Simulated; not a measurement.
# 5-layer 1T-SbTeI (AA) in a perpendicular field, part 2 of 2

Aim: how the 5-layer 1T-SbTeI (AA) screens a field along its normal, and what the field does to its bands. A positive field points along +c.

Plane-wave DFT, PBE-D3(BJ), built-in PAW.

So far, gap along the path (eV): step 6 (atoms held, field 0.1 V/Å) 0.0371; step 7 (field 0.2 V/Å) 0.0943; step 8 (field 0.3 V/Å) 0.203.

## (9) Response, atoms held (continued)

Electrons, planar mean, per unit field. Table of induced electron density by z:

z (Å), induced electron density (e/Å³ per V/Å) and a bar from the least value:
```
        5    0.00002 ##############
        6    0.00018 ###############
        7    0.00131 ####################
        8    0.00335 ##############################
        9    0.00083 ##################
       10   -0.00004 ##############
       11    0.00003 ##############
       12    0.00009 ###############
       13   -0.00036 ############
       14   -0.00008 ##############
       15    0.00027 ###############
       16    0.00001 ##############
       17    0.00000 ##############
       18    0.00004 ##############
       19   -0.00002 ##############
       20   -0.00010 ##############
       21   -0.00003 ##############
       22    0.00011 ###############
       23    0.00001 ##############
       24   -0.00001 ##############
       25    0.00004 ##############
       26   -0.00003 ##############
       27   -0.00012 ##############
       28    0.00004 ##############
       29    0.00011 ###############
       30   -0.00001 ##############
       31    0.00000 ##############
       32    0.00002 ##############
       33   -0.00008 ##############
       34   -0.00026 #############
       35    0.00023 ###############
       36    0.00018 ###############
       37   -0.00022 #############
       38    0.00024 ###############
       39   -0.00045 ############
       40   -0.00089 ##########
       41   -0.00298 
       42   -0.00140 ########
       43   -0.00024 #############
       44   -0.00003 ##############
```

The smaller of the gaps on the path and on the k-mesh, counted as 0 under 0.03 eV. Table of gap by applied field:

| applied field (V/Å) | gap (eV) |
| --- | --- |
| -0.050 | 0 |
| 0.000 | 0 |
| 0.050 | 0 |
| 0.100 | 0.0371 |
| 0.200 | 0.0943 |
| 0.300 | 0.203 |

By hand: between -0.05 and 0.05 V/Å the dipole changes by 0.2844 e·Å, a slope of 2.844 e·Å²/V. A perfect conductor of thickness t has p = ε₀AEt, so t = 180.95 × 2.844 / 15.601 = 32.99 Å (e/ε₀ = 180.95 V·Å, A in Å²).

The induced dipole is that of a conductor 32.95 Å thick.

## (10) The same run with other settings

This step: plane-wave DFT, PBE-D3(BJ), built-in PAW.

An input spoilt on purpose, to show how the run answers: it repeats the earlier run at 0.05 V/Å with efield.amplitude from 0.05 to 1.5, and scf.max_iter set to 60.

File input.yaml:

```yaml
crystal:
  lattice:
    - [4.2443031134, 0.0, 0.0]
    - [-2.1221515567, 3.6756743176, 0.0]
    - [0.0, 0.0, 48.9429341642]
  atoms:
    - { symbol: I, position: [0.6666666667, 0.3333333333, 0.1838876266] }
    - { symbol: Sb, position: [0.0, 0.0, 0.2257089454] }
    - { symbol: Te, position: [0.3333333333, 0.6666666667, 0.2603767035] }
    - { symbol: I, position: [0.6666666667, 0.3333333333, 0.3229097634] }
    - { symbol: Sb, position: [0.0, 0.0, 0.3648852672] }
    - { symbol: Te, position: [0.3333333333, 0.6666666667, 0.3994283011] }
    - { symbol: I, position: [0.6666666667, 0.3333333333, 0.4617447413] }
    - { symbol: Sb, position: [0.0, 0.0, 0.5037324696] }
    - { symbol: Te, position: [0.3333333333, 0.6666666667, 0.5382553667] }
    - { symbol: I, position: [0.6666666667, 0.3333333333, 0.600591305] }
    - { symbol: Sb, position: [0.0, 0.0, 0.6425585756] }
    - { symbol: Te, position: [0.3333333333, 0.6666666667, 0.6770872891] }
    - { symbol: I, position: [0.6666666667, 0.3333333333, 0.7397275662] }
    - { symbol: Sb, position: [0.0, 0.0, 0.7816140859] }
    - { symbol: Te, position: [0.3333333333, 0.6666666667, 0.8161123734] }
kpoints:
  mp_grid: { grid: [12, 12, 1] }
  band_path:
    path: [[0, 0, 0], [0.5, 0, 0], [0.33333333, 0.33333333, 0], [0, 0, 0]]
    npoints: 16
hamiltonian:
  xc: pbe
  dispersion: d3bj
scf:
  occupations: { method: fermi_dirac, width: 0.02585 }
  convergence: { dr2_threshold: 1.0e-10 }
  max_iter: 60
efield:
  axis: 3
  dipole_correction: true
  ramp_position: 0.97
  ramp_width: 0.06
  amplitude: 1.5
output:
  write_potential: true
  write_density: true
  volumetric_format: npy
```

Command:

```console
$ dft run input.yaml --threads 4 --pin off --max-ram 12288MiB --backend cpu --events-out ev --progress --plain --runs-dir out
```

Run time: 6.4 min. Hardware: 4 threads of Arm Neoverse V2, shared host; peak memory 4.5 GiB.

| quantity | this run | earlier run | difference |
| --- | --- | --- | --- |
| dipole along the normal (e·Å) | 4.248 | 0.2981 | 3.9 |

The applied field differs between the two, so the dipoles differ in any case.

In so strong a field the program warns of density in the ramp of the sawtooth; these numbers are not the system's.

## (11) A changed input: scf.mixing.preconditioner = "kerker_dos"

Another changed input: it repeats the earlier run at 0.05 V/Å with scf.mixing.preconditioner to kerker_dos.

Changes to input.yaml since step 10:

```diff
@@ -32,3 +32,3 @@
   convergence: { dr2_threshold: 1.0e-10 }
-  max_iter: 60
+  mixing: { preconditioner: kerker_dos }
 efield:
@@ -38,3 +38,3 @@
   ramp_width: 0.06
-  amplitude: 1.5
+  amplitude: 0.05
 output:
```

Elapsed: 6.7 min, on 4 threads; peak memory 4.5 GiB.

This step gave:

* energy at zero smearing: -104895.8581 eV
* dipole along the normal: 0.2981 e·Å

The electronic bands at the labelled points (eV, zero at the Fermi level):

| point | band 117 | band 118 | band 119 | band 120 | band 121 | band 122 | band 123 | band 124 |
| --- | --- | --- | --- | --- | --- | --- | --- | --- |
| Γ | -0.90 | -0.90 | -0.66 | -0.22 | -0.03 | 0.35 | 0.37 | 0.37 |
| halfway | -1.22 | -1.00 | -0.86 | -0.43 | 0.32 | 0.83 | 1.00 | 1.19 |
| M | -1.64 | -1.45 | -1.22 | -0.94 | 0.38 | 0.83 | 1.03 | 1.21 |
| halfway | -1.57 | -1.37 | -1.05 | -0.74 | 0.86 | 1.01 | 1.19 | 1.45 |
| K | -1.53 | -1.46 | -1.15 | -0.65 | 0.71 | 1.29 | 1.29 | 1.66 |
| halfway | -1.19 | -0.99 | -0.68 | -0.28 | 0.56 | 0.83 | 1.10 | 1.30 |
| Γ | -0.90 | -0.90 | -0.66 | -0.22 | -0.03 | 0.35 | 0.37 | 0.37 |

| quantity | this run | earlier run | difference |
| --- | --- | --- | --- |
| dipole along the normal (e·Å) | 0.2981 | 0.2981 | 1.5e-5 |

The dipole moves by under 0.5 % or 5e-5 e·Å. The run took 54 SCF cycles against 29.

Of the bands kept, 1 crosses the Fermi level on this path.

## (12) Summary of results

- gap without field: none
- work function, upper face: 3.65 eV
- step between the vacuum levels: -1.81 eV
- equivalent conductor thickness, atoms held: 32.9 Å

The induced dipole equals that of a perfect conductor 32.95 Å thick, while the outer atoms lie 30.94 Å apart. The two faces differ: the vacuum level above lies 1.81 eV lower than the one below. A gap of 0.20 eV has opened at 0.3 V/Å. Spin-orbit coupling is left out, which matters for the bands of elements this heavy.

[Logs are printed without paths, hosts, clocks, repeated set-up lines and the standing remarks that a program may print on its own settings, such as how far it seeks lower states.]

[Hosts, paths, dates, database ids (printed as entryN), source tags and the programs' standing remarks are cut or masked in the printed files.]

[Maps of the electrostatic potential energy from the program leave out the sawtooth potential of an applied field or a dipole correction, so their vacuum need not be flat; planar profiles and work functions include it.]
